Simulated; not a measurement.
# InSe monolayer under uniaxial strain along the armchair direction, normal to a, with the width clamped, part 2 of 3

Wanted: the shifts of the zone-centre modes of InSe monolayer with strain.

DFT PBEsol, scalar-relativistic, plane waves, PAW; PAW set soft_1.

So far: The starting structure; Relaxation.

## (2) Relaxation (continued)

ELF in the ac plane at fractional y = 0.333, with atoms of Se within 0.2 Å of it. It is the smooth field of the valence electrons, not physical close to the nuclei.

Values, 24 rows by 14 columns, each cell a mean:
```
0.00 0.00 0.00 0.00 0.00 0.00 0.00 0.00 0.00 0.00 0.00 0.00 0.00 0.00
0.00 0.00 0.00 0.00 0.00 0.00 0.00 0.00 0.00 0.00 0.00 0.00 0.00 0.00
0.00 0.00 0.00 0.00 0.00 0.00 0.00 0.00 0.00 0.00 0.00 0.00 0.00 0.00
0.00 0.00 0.00 0.00 0.00 0.00 0.00 0.00 0.00 0.00 0.00 0.00 0.00 0.00
0.00 0.00 0.00 0.00 0.00 0.00 0.00 0.00 0.00 0.00 0.00 0.00 0.00 0.00
0.00 0.00 0.00 0.00 0.00 0.00 0.00 0.00 0.00 0.00 0.00 0.00 0.00 0.00
0.00 0.00 0.00 0.00 0.00 0.00 0.00 0.00 0.00 0.00 0.00 0.00 0.00 0.00
0.00 0.00 0.00 0.00 0.00 0.00 0.00 0.00 0.00 0.00 0.00 0.00 0.00 0.00
0.00 0.00 0.00 0.00 0.00 0.00 0.00 0.00 0.00 0.00 0.00 0.00 0.00 0.00
0.00 0.00 0.00 0.00 0.00 0.00 0.00 0.00 0.00 0.00 0.00 0.00 0.00 0.00
0.00 0.00 0.00 0.00 0.00 0.00 0.00 0.00 0.00 0.00 0.00 0.00 0.00 0.00
0.00 0.00 0.00 0.00 0.00 0.00 0.00 0.00 0.00 0.00 0.00 0.00 0.00 0.00
0.02 0.00 0.00 0.00 0.01 0.05 0.10 0.17 0.21 0.22 0.22 0.18 0.13 0.07
0.29 0.09 0.02 0.05 0.21 0.49 0.66 0.77 0.79 0.80 0.80 0.78 0.71 0.58
0.46 0.24 0.15 0.19 0.37 0.63 0.74 0.71 0.53 0.38 0.45 0.65 0.75 0.69
0.25 0.26 0.27 0.27 0.25 0.25 0.27 0.30 0.31 0.32 0.32 0.30 0.28 0.25
0.29 0.34 0.37 0.35 0.31 0.22 0.15 0.11 0.10 0.10 0.10 0.10 0.13 0.19
0.35 0.23 0.19 0.21 0.30 0.47 0.61 0.65 0.58 0.51 0.54 0.63 0.64 0.54
0.43 0.17 0.06 0.10 0.33 0.63 0.76 0.78 0.68 0.60 0.64 0.75 0.78 0.70
0.07 0.02 0.00 0.01 0.05 0.16 0.29 0.41 0.46 0.49 0.48 0.43 0.33 0.22
0.00 0.00 0.00 0.00 0.00 0.00 0.01 0.01 0.02 0.02 0.02 0.02 0.01 0.00
0.00 0.00 0.00 0.00 0.00 0.00 0.00 0.00 0.00 0.00 0.00 0.00 0.00 0.00
0.00 0.00 0.00 0.00 0.00 0.00 0.00 0.00 0.00 0.00 0.00 0.00 0.00 0.00
0.00 0.00 0.00 0.00 0.00 0.00 0.00 0.00 0.00 0.00 0.00 0.00 0.00 0.00
```
Columns run along a (4.0 Å), rows up along c (34.1 Å). Atoms in or near the plane, at fractional coordinates: Se at (0.67, 0.40), Se at (0.67, 0.24).

## (3) Tight relaxation

Phonons need small forces and stress, so the relaxation is finished with tight tolerances on 9×9×1 k points.

The input, input.yaml:

```yaml
crystal:
  lattice:
    - [3.9962906255, 0.0, 0.0]
    - [-1.9981453128, 3.4608892026, 0.0]
    - [0.0, 0.0, 34.09996]
  atoms:
    - { symbol: In, position: [0.3333333333, 0.6666666667, 0.3632434002] }
    - { symbol: In, position: [0.3333333333, 0.6666666667, 0.2819186469] }
    - { symbol: Se, position: [0.6666666667, 0.3333333333, 0.4008638903] }
    - { symbol: Se, position: [0.6666666667, 0.3333333333, 0.2442981568] }
  periodic: [true, true, false]
kpoints:
  mp_grid: { grid: [9, 9, 1] }
hamiltonian:
  xc: pbesol
  pseudopotentials: { kind: paw, paw: { folder: soft_1 }, xc_functional: pbe }
scf:
  occupations: { method: fixed }
output:
  forces: true
  stress: true
  eigenvalues: true
  write_density: true
  write_potential: true
  elf: true
  volumetric_format: npy
relax:
  adjacent_minimum: "off"
  f_tol: 0.001
  max_steps: 60
  cell: { stress_2d_tol: 0.002 }
```

Command:

```console
dft run input.yaml --threads 4 --pin off --max-ram 16384MiB --backend cpu --events-out ev --progress --plain --runs-dir out
```

Numbers of over 12 decimals in the logs are rounded to 6 here.

The program printed:

```text
[...]
Crystal: 4 atoms, lattice volume = 471.627 Å³
Basis set: ecut = 420 eV, 9281 PW (Γ), exchange–correlation on 54×54×480 points (8 copies of the dense FFT grid, shifted against one another)
Bands: 35, of which v1, the nominal top of the filled ones, is band 29 counted from 1 (28 counted from 0)
Symmetry: 12 space group operations
[...]
k-points: 12 of 81 (time reversal used)
[...]
--- Relaxed structure (3 steps of the walk, 2 accepted, 1 SCFs on fresh bases) ---
[...]
cell:  # Å, volume = 471.5787 Å³
    - [3.996086, 2.8866014999126038e-11, 0]
    - [-1.998043, 3.460712, 0]
    - [0, 0, 34.09996]
  atoms:
    - { symbol: In, position: [0.333333, 0.666667, 0.363245] }
    - { symbol: In, position: [0.333333, 0.666667, 0.281917] }
    - { symbol: Se, position: [0.666667, 0.333333, 0.400874] }
    - { symbol: Se, position: [0.666667, 0.333333, 0.244288] }
[key lines of the parts left out:]
SCF converged after 10 iterations
Free energy (F): -21901.256096 eV
Fermi energy:    -6.008432 eV
P = ½ c Tr σ = -0.0018 N/m
```

Run time: 27 s. Hardware: 4 threads of Arm Neoverse V1, shared host; peak memory 0.81 GiB; 1.7 min of CPU time.

Little changed from the start: no atom moved by 0.005 Å and no cell edge by 0.1 %.

This step gave:

- gap on the k-mesh: 1.648 eV
- area per atom: 3.457 Å²

ELF in the ac plane at fractional y = 0.333, with atoms of Se within 0.2 Å of it. It is the smooth field of the valence electrons, not physical close to the nuclei.

Ten even steps from '0' (0.00) to '9' (0.80), each cell a mean:
```
00000000000000
00000000000000
00000000000000
00000000000000
00000000000000
00000000000000
00000000000000
00000000000000
00000000000000
00000000000000
00000000000000
00000000000000
00000012222210
31002689999987
52124798645898
33333333333333
34443211111112
42223578766786
52014799878998
00000235565542
00000000000000
00000000000000
00000000000000
00000000000000
```
Columns run along a (4.0 Å), rows up along c (34.1 Å). Atoms in or near the plane, at fractional coordinates: Se at (0.67, 0.40), Se at (0.67, 0.24).

Electrostatic potential energy in the ac plane at fractional y = 0.333, with atoms of Se within 0.2 Å of it. With pseudopotentials it is smooth inside the atoms' cores, unlike the true potential.

Values in eV, 24 rows by 14 columns, each cell a mean:
```
  0   0   0   0   0   0   0   0   0   0   0   0   0   0
  0   0   0   0   0   0   0   0   0   0   0   0   0   0
  0   0   0   0   0   0   0   0   0   0   0   0   0   0
  0   0   0   0   0   0   0   0   0   0   0   0   0   0
  0   0   0   0   0   0   0   0   0   0   0   0   0   0
  0   0   0   0   0   0   0   0   0   0   0   0   0   0
  0   0   0   0   0   0   0   0   0   0   0   0   0   0
  0   0   0   0   0   0   0   0   0   0   0   0   0   0
  0   0   0   0   0   0   0   0   0   0   0   0   0   0
  0   0   0   0   0   0   0   0   0   0   0   0   0   0
  0   0   0   0   0   0   0   0   0   0   0   0   0   0
  0   0   0   0   0   0   0   0   0   0   0   0   0   0
  0   0   0   0   0   0   0   0   0   0   0   0   0   0
 -1  -1  -1  -1  -1  -2  -3  -6  -8  -8  -8  -7  -4  -2
 -5  -4  -5  -4  -4  -6 -12 -15 -11  -7  -8 -14 -14  -8
 -5  -7  -8  -8  -6  -4  -3  -3  -3  -3  -3  -3  -3  -4
 -4  -5  -5  -5  -4  -3  -2  -2  -2  -1  -1  -2  -2  -3
 -6  -7  -8  -7  -6  -6  -8 -11 -10  -9  -9 -11  -9  -7
 -2  -1  -1  -1  -2  -4  -8 -12 -10  -8  -8 -12 -10  -6
  0   0   0   0   0   0   0   0   0  -1   0   0   0   0
  0   0   0   0   0   0   0   0   0   0   0   0   0   0
  0   0   0   0   0   0   0   0   0   0   0   0   0   0
  0   0   0   0   0   0   0   0   0   0   0   0   0   0
  0   0   0   0   0   0   0   0   0   0   0   0   0   0
```
Columns run along a (4.0 Å; values clipped at the 3rd and 97th percentile), rows up along c (34.1 Å). Atoms in or near the plane, at fractional coordinates: Se at (0.67, 0.40), Se at (0.67, 0.24).

Valence density in the ac plane at fractional y = 0.333, with atoms of Se within 0.2 Å of it. It is the smooth field of the valence electrons, not physical close to the nuclei.

Ten steps, logarithmic in the rise over the least value, from '0' (0 e/Å³) to '9' (19 e/Å³), each cell a mean:
```
00000000000000
00000000000000
00000000000000
00000000000000
00000000000000
00000000000000
00000000000000
00000000000000
00000000000000
00000000000000
00000000000000
00000000000000
00000000000000
00000012233210
11111224799632
11111111111111
01110000000000
11111123576422
00000124798521
00000000000000
00000000000000
00000000000000
00000000000000
00000000000000
```
Columns run along a (4.0 Å), rows up along c (34.1 Å). Atoms in or near the plane, at fractional coordinates: Se at (0.67, 0.40), Se at (0.67, 0.24).

The largest force component left is 0.17 meV/Å, within the tolerances set.

## (4) Zone-centre response at rest

Phonons follow from the second derivative of the energy, found here by linear response.

The modes at rest are the reference of the series.

input.yaml, the sections that differ from step 3:

```yaml
crystal:
  lattice:
    - [3.9960860633, 0.0, 0.0]
    - [-1.9980430317, 3.4607120465, 0.0]
    - [0.0, 0.0, 34.09996]
  atoms:
    - { symbol: In, position: [0.3333333333, 0.6666666667, 0.3632454349] }
    - { symbol: In, position: [0.3333333333, 0.6666666667, 0.2819166122] }
    - { symbol: Se, position: [0.6666666667, 0.3333333333, 0.4008740466] }
    - { symbol: Se, position: [0.6666666667, 0.3333333333, 0.2442880005] }
  periodic: [true, true, false]
output:
  eigenvalues: true
phonons:
  method: dfpt
# kpoints, hamiltonian, scf: as in step 3
# relax: removed
```

The program printed:

```text
Warning: crystal.symmetry: narrowed to the stabiliser of the run's FFT grids — unitary ops 12 → 6. A phonons.method: dfpt run fills in the rows of the dynamical matrix that it does not solve by its symmetry operations, which is exact only for operations that map its FFT grids onto themselves: filled in by any other, the frequencies could depend on the order in which like atoms are typed, or, by more than the grids' own error, on where the crystal sits among the grids' points. Excluded: 6 operations. The run can therefore solve more perturbations, solve them on more k-points, or both, and cost more. [rest of the remark cut]
[...]
Crystal: 4 atoms, lattice volume = 471.579 Å³
Basis set: ecut = 420 eV, 9281 PW (Γ), exchange–correlation on 54×54×480 points (8 copies of the dense FFT grid, shifted against one another)
Bands: 35, of which v1, the nominal top of the filled ones, is band 29 counted from 1 (28 counted from 0)
Symmetry: 12 space group operations
k-points: 25 of 81 (irreducible under 2 space group operations, time reversal used)
[...]
SCF iter  12: F=-21901.256096 eV  HF=-21901.256096 eV  |F-HF|=5.82e-11  |Δ(HF+E_count)|=  2.00e-10  Δρ=3.76e-8  dr2=2.79e-11  ethr=1.00e-12  ⟨swp⟩=25.1  Hψ=7781  notcnv=0
SCF 1 converged in 12 iterations: F = -21901.256096 eV  dr2 = 2.79e-11
[...]
DFPT response loops at Γ: preconditioner auto → none (the input reference at scf.mixing.eps_inf says where Resta's filter doesn't serve); β = 0.50; Broyden in place of MSR1
SCF converged after 12 iterations
Free energy (F): -21901.256096 eV
[...]
Internal energy: -21901.256096 eV  (E = F + TS)
E sigma→0 (E₀):  -21901.256096 eV
Fermi energy:    -6.008434 eV
[...]
--- Band table (eV; the first three rows and the last of 25) ---
  k-point 0: bands = [... 25 lower, -6.4578, -6.3799, -6.3799, -6.0821, -4.3602, -3.1977, -0.9082 (-0.9082°), -0.9082 (-0.9082°), ... 2 higher]
  k-point 1: bands = [... 25 lower, -7.0311, -6.6141, -6.5178, -6.0172, -3.7637, -2.5826, -1.5380 (-1.5380°), -0.7853 (-0.7853°), ... 2 higher]
  k-point 2: bands = [... 25 lower, -7.7164, -6.9671, -6.8331, -6.0406, -3.2002, -2.9200, -1.2247 (-1.2247°), -1.0238 (-1.0237°), ... 2 higher]
  k-point 24: bands = [... 25 lower, -8.3352, -8.0474, -7.5462, -6.4478, -2.9674, -2.8289, -1.9095, -0.6219, ... 2 higher]
  ° read free of the cell's end (the report's vacuum.weakly_bound_levels)
--- Phonons (Γ-DFPT): 8 representative perturbations + reference, on 25 of 81 k-points (Σ response iterations 31) ---
  ASR residual: 8.274e-5 → 0.000e0 eV/Å²; symmetrization residual: 3.712e-5 eV/Å²
  The last average, over the group as it would stand without the narrowing to the FFT grids, took up to 1.361e-5 eV/Å² of the zone centre's force constants
  ASR residual per site (eV/Å²): 4.73e-5 2.55e-5 4.97e-5 8.27e-5
  Γ frequencies (cm⁻¹): 0.00 0.00 0.00 36.28 36.28 105.87 169.58 169.58 173.56 173.56 198.95 226.42
  non-analytic LO–TO correction: not included (Born effective charges unavailable; polar crystals: no LO–TO splitting at Γ)
```

Wall time 2.1 min (4 threads); peak memory 1.9 GiB.

The column dr2 measures how far the density is from self-consistency, as an energy; F and HF (Harris–Foulkes) agree once it is small.

Numbers from this step:

| Item | Value |
| --- | --- |
| sum-rule residual before enforcement | 8.27e-5 eV/Å² |
| point group | -6m2 |
| highest optical mode at the zone centre (no LO-TO term) | 226.4 cm⁻¹ |
| lowest optical zone-centre mode | 36.28 cm⁻¹ |

Without the LO-TO term. Patterns of degenerate modes are one choice out of their space. The modes at Γ (shares of kinetic energy by element, %):

```csv
mode,frequency (cm⁻¹),symmetry,In %,Se %
1,0.0,acoustic,59,41
2,0.0,acoustic,59,41
3,0.0,acoustic,59,41
4,36.3,E'',62,38
5,36.3,E'',62,38
6,105.9,A1',30,70
7,169.6,E'',38,62
8,169.6,E'',38,62
9,173.6,E',41,59
10,173.6,E',41,59
11,198.9,A2'',41,59
12,226.4,A1',70,30
```

Displacements in mode 4 (36.3 cm⁻¹), the largest set to 1:
```
In1  0.00  1.00  0.00
In2  0.00 -1.00  0.00
Se3  0.00  0.95  0.00
Se4  0.00 -0.95  0.00
```

Displacements in mode 12 (226.4 cm⁻¹), the largest set to 1:
```
In1  0.00  0.00 -1.00
In2  0.00  0.00  1.00
Se3  0.00  0.00  0.80
Se4  0.00  0.00 -0.80
```

Before it was imposed, the acoustic sum rule was missed by 8.3e-5 eV/Å². Small misses are needed for a sound result but don't prove that mesh and cutoff are converged. The lowest optical mode is real, 36.3 cm⁻¹.

## (5) Relaxation of a member: uniaxial strain of +5 % along the armchair direction, normal to a, with the width clamped

The cell takes a uniaxial strain of +5 % along the armchair direction, normal to a, with the width clamped. The cell is held, and the atoms relax in it.

input.yaml, the sections that differ from step 4:

```yaml
crystal:
  lattice:
    - [3.9960860633, 0.0, 0.0]
    - [-1.9980430317, 3.633747649, 0.0]
    - [0.0, 0.0, 34.09996]
  atoms:
    - { symbol: In, position: [0.335501653, 0.6710033059, 0.3633180592] }
    - { symbol: In, position: [0.335501653, 0.6710033059, 0.2818439879] }
    - { symbol: Se, position: [0.664498347, 0.3289966941, 0.3996195003] }
    - { symbol: Se, position: [0.664498347, 0.3289966941, 0.2455425468] }
  periodic: [true, true, false]
output:
  forces: true
  stress: true
  eigenvalues: true
relax:
  adjacent_minimum: "off"
  f_tol: 0.001
  max_steps: 60
# kpoints, hamiltonian, scf: as in step 4
# phonons: removed
```

The program printed:

```text
[...]
F+E_penalty+E_count = -21901.20129398 eV   max|allowed force component| = 4.482e-4 eV/Å
  cell:  # Å, volume = 495.1576 Å³
    - [3.9960860633, 2.7492913184371238e-11, 0.0]
    - [-1.998043031675, 3.633748, 0.0]
    - [0.0, 0.0, 34.09996]
  atoms:
    - { symbol: In, position: [0.335946, 0.671892, 0.363336] }
    - { symbol: In, position: [0.335946, 0.671892, 0.281826] }
    - { symbol: Se, position: [0.664054, 0.328108, 0.399298] }
    - { symbol: Se, position: [0.664054, 0.328108, 0.245864] }
[key lines of the parts left out:]
SCF converged after 5 iterations
Free energy (F): -21901.201294 eV
Fermi energy:    -5.866892 eV
P = ½ c Tr σ = -1.5345 N/m
```

Elapsed: 46 s, on 4 threads; peak memory 0.97 GiB; 3 min of CPU time.

Relaxation path:

```csv
step,energy less that of the first step (eV),largest force component (eV/Å)
1,0.0000,0.0694
2,0.0010,0.1113
3,-0.0010,0.0043
4,-0.0010,0.0004
```

Relaxation step 2 was tried and not accepted.

Forces are held to the 4 operations that the run works with; a distortion that breaks them can't arise in this run.

The atoms that moved most (Å):

```csv
atom,dx,dy,dz,length
Se3,0.000,-0.003,-0.011,0.011
Se4,0.000,-0.003,0.011,0.011
```

Numbers from this step:

```yaml
gap_on_the_k_mesh: 1.186 eV
area_per_atom: 3.63 Å²
```

The largest force component left is 0.45 meV/Å.

## (6) Modes of this member: uniaxial strain of +5 % along the armchair direction, normal to a, with the width clamped

The zone-centre modes follow for uniaxial strain of +5 % along the armchair direction, normal to a, with the width clamped.

input.yaml, the sections that differ from step 5:

```yaml
crystal:
  lattice:
    - [3.9960860633, 0.0, 0.0]
    - [-1.9980430317, 3.633747649, 0.0]
    - [0.0, 0.0, 34.09996]
  atoms:
    - { symbol: In, position: [0.3359459547, 0.6718919095, 0.3633363464] }
    - { symbol: In, position: [0.3359459547, 0.6718919095, 0.2818257007] }
    - { symbol: Se, position: [0.6640540453, 0.3281080905, 0.3992983161] }
    - { symbol: Se, position: [0.6640540453, 0.3281080905, 0.245863731] }
  periodic: [true, true, false]
output:
  eigenvalues: true
phonons:
  method: dfpt
# kpoints, hamiltonian, scf: as in step 5
# relax: removed
```

The program printed:

```text
[...]
Crystal: 4 atoms, lattice volume = 495.158 Å³
Basis set: ecut = 420 eV, 9635 PW (Γ), exchange–correlation on 60×60×480 points (8 copies of the dense FFT grid, shifted against one another)
Bands: 35, of which v1, the nominal top of the filled ones, is band 29 counted from 1 (28 counted from 0)
Symmetry: 4 space group operations
k-points: 25 of 81 (irreducible under 2 space group operations, time reversal used)
[...]
SCF iter  12: F=-21901.201294 eV  HF=-21901.201294 eV  |F-HF|=3.27e-11  |Δ(HF+E_count)|=  3.64e-12  Δρ=3.86e-8  dr2=2.50e-11  ethr=1.00e-12  ⟨swp⟩=24.8  Hψ=7949  notcnv=0
SCF 1 converged in 12 iterations: F = -21901.201294 eV  dr2 = 2.50e-11
[...]
SCF converged after 12 iterations
Free energy (F): -21901.201294 eV
[...]
Internal energy: -21901.201294 eV  (E = F + TS)
E sigma→0 (E₀):  -21901.201294 eV
Fermi energy:    -5.866873 eV
[...]
--- Band table (eV; the first three rows and the last of 25) ---
  k-point 0: bands = [... 25 lower, -6.7029, -6.5047, -6.4266, -5.9581, -4.6810, -3.5174, -1.3273 (-1.3273°), -1.0592 (-1.0592°), ... 2 higher]
  k-point 1: bands = [... 25 lower, -7.2480, -6.6345, -6.5395, -5.8906, -4.0612, -2.8907, -1.8805, -0.9204 (-0.9204°), ... 2 higher]
  k-point 2: bands = [... 25 lower, -7.7011, -6.9309, -6.8010, -5.9751, -3.3645, -2.9236, -1.6020, -1.0826 (-1.0826°), ... 2 higher]
  k-point 24: bands = [... 25 lower, -8.3084, -8.1189, -7.4126, -6.3768, -3.0352, -3.0258, -1.9618, -0.8482, ... 2 higher]
  ° read free of the cell's end (the report's vacuum.weakly_bound_levels)
[...]
ASR residual: 1.102e-4 → 0.000e0 eV/Å²; symmetrization residual: 3.396e-5 eV/Å²
[...]
ASR residual per site (eV/Å²): 1.90e-5 2.83e-5 8.55e-5 1.10e-4
[...]
```

The job ended after 3 min (4 threads; peak memory 2 GiB).

This step gave:

```yaml
sum_rule_residual_before_enforcement: 1.10e-4 eV/Å²
point_group: mm2
highest_optical_mode_at_the_zone_centre_no_lo_to_term: 216.7 cm⁻¹
lowest_optical_zone_centre_mode: 35.52 cm⁻¹
```

Without the LO-TO term. Patterns of degenerate modes are one choice out of their space. The modes at Γ (shares of kinetic energy by element, %):

```csv
mode,frequency (cm⁻¹),symmetry,In %,Se %
1,0.0,acoustic,59,41
2,0.0,acoustic,59,41
3,0.0,acoustic,59,41
4,35.5,A2,62,38
5,36.8,B1,63,37
6,103.1,A1,28,72
7,161.0,B1,38,62
8,165.1,A2,38,62
9,166.0,A1,41,59
10,168.9,B2,41,59
11,187.8,B1,41,59
12,216.7,A1,72,28
```

The lowest optical mode is real, 35.5 cm⁻¹, and the highest lies at 216.7 cm⁻¹.

Between step 4 and this run (strain 5 %) the value for the highest optical mode at the zone centre (no LO-TO term) moves from 226 cm⁻¹ to 217 cm⁻¹ (-4 %).

## (7) Relaxation of a member: uniaxial strain of -3 % along the armchair direction, normal to a, with the width clamped

The cell takes a uniaxial strain of -3 % along the armchair direction, normal to a, with the width clamped. The cell is held, and the atoms relax in it.

input.yaml, the sections that differ from step 6:

```yaml
crystal:
  lattice:
    - [3.9960860633, 0.0, 0.0]
    - [-1.9980430317, 3.3568906851, 0.0]
    - [0.0, 0.0, 34.09996]
  atoms:
    - { symbol: In, position: [0.3320112365, 0.664022473, 0.3632103487] }
    - { symbol: In, position: [0.3320112365, 0.664022473, 0.2819516984] }
    - { symbol: Se, position: [0.6679887635, 0.335977527, 0.4014852511] }
    - { symbol: Se, position: [0.6679887635, 0.335977527, 0.243676796] }
  periodic: [true, true, false]
output:
  forces: true
  stress: true
  eigenvalues: true
relax:
  adjacent_minimum: "off"
  f_tol: 0.001
  max_steps: 60
# kpoints, hamiltonian, scf: as in step 6
# phonons: removed
```

The program printed:

```text
[...]
Crystal: 4 atoms, lattice volume = 457.431 Å³
Basis set: ecut = 420 eV, 9037 PW (Γ), exchange–correlation on 54×54×480 points (8 copies of the dense FFT grid, shifted against one another)
Bands: 35, of which v1, the nominal top of the filled ones, is band 29 counted from 1 (28 counted from 0)
Symmetry: 4 space group operations
[...]
F+E_penalty+E_count = -21901.23410666 eV   max|allowed force component| = 6.003e-5 eV/Å
  cell:  # Å, volume = 457.4313 Å³
    - [3.9960860633, 2.9760369943322725e-11, 0.0]
    - [-1.998043031675, 3.356891, 0.0]
    - [0.0, 0.0, 34.09996]
  atoms:
    - { symbol: In, position: [0.331287, 0.662574, 0.363193] }
    - { symbol: In, position: [0.331287, 0.662574, 0.281969] }
    - { symbol: Se, position: [0.668713, 0.337426, 0.401788] }
    - { symbol: Se, position: [0.668713, 0.337426, 0.243374] }
[key lines of the parts left out:]
SCF converged after 5 iterations
Free energy (F): -21901.234107 eV
Fermi energy:    -6.084306 eV
P = ½ c Tr σ = 1.1356 N/m
```

Elapsed: 50 s, on 4 threads; peak memory 0.93 GiB.

(Part 2 of 3 ends here.)

[Logs are printed without paths, hosts, clocks, repeated set-up lines and the standing remarks that a program may print on its own settings, such as how far it seeks lower states.]

[Hosts, paths, dates, database ids (printed as entryN), source tags and the programs' standing remarks are cut or masked in the printed files.]
